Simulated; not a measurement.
Records of electronic-structure calculations.

BN (F-43m):Ti_B (0), core-level shifts. The cell holds 64 atoms: 31 B, 32 N and 1 Ti. Cell: a = 7.220 Å, b = 7.220 Å, c = 7.220 Å, α = 90.0°, β = 90.0°, γ = 90.0°. It derives from BN (space group F-43m). Nearest the centre at fractional (0.500, 0.500, 0.500): Ti57 at 0.01 Å, N31 at 1.84 Å, N53 at 1.84 Å, N8 at 1.84 Å, N46 at 1.85 Å, B28 at 2.59 Å, B60 at 2.60 Å, B12 at 2.60 Å. The calculation used plane-wave PAW DFT, r2SCAN; core-level binding energies by total-energy differences with a full core hole, atom by atom, with cutoff 500 eV, 1×1×1 k-mesh, smearing width 0.01 eV, host energy dense -272.003 eV/atom, host miss at planned k 0.0414025 eV/atom, planned k 1x1x1 Gamma-centred, labelled N_a: 38, B_b: 0, Ti_c: 56, N_d: 30, B_e: 27, N_f: 23, B_g: 40, PAW set soft 2, cell from the host's, relaxed in a run of its own. The shift of N 1s on N31, 1.8 Å from the centre is -0.99 eV. The shift of B 1s on B41, 3.6 Å from the centre is -0.13 eV, the shift of B 1s on B28, 2.6 Å from the centre is -0.13 eV and the shift of N 1s on N24, 3.0 Å from the centre is -0.02 eV. It took 1 run, 2.7 min in all on 4 threads of Arm Neoverse V1, shared host (the runs of this entry). The largest shift is -0.99 eV, on N31: a lower binding energy, as for an atom that has gained charge or whose hole is screened by the defect's electrons. Total-energy differences hold the final-state screening. The far atom is only some ångströms off, so it stands for the bulk roughly; holes see their images. In doubt: the core-hole state may not be the lowest, which bears on core levels. The run is spin-polarised, with a total moment of 1.00 μB a cell (absolute 1.12). One k-point samples the zone, so gaps and level spacings can miss the band edges. The program's warnings: locked moment state unchecked and stability check not made. What this leaves open: sampling at the zone centre alone can move energies of charged and open-shell states by tenths of an eV or more in cells of this size; the images are only 7.2 Å apart; r2SCAN makes the gap too small and tends to spread out bound carriers.

[Hosts, paths, dates, database ids (printed as entryN), source tags and the programs' standing remarks are cut or masked in the printed files.]
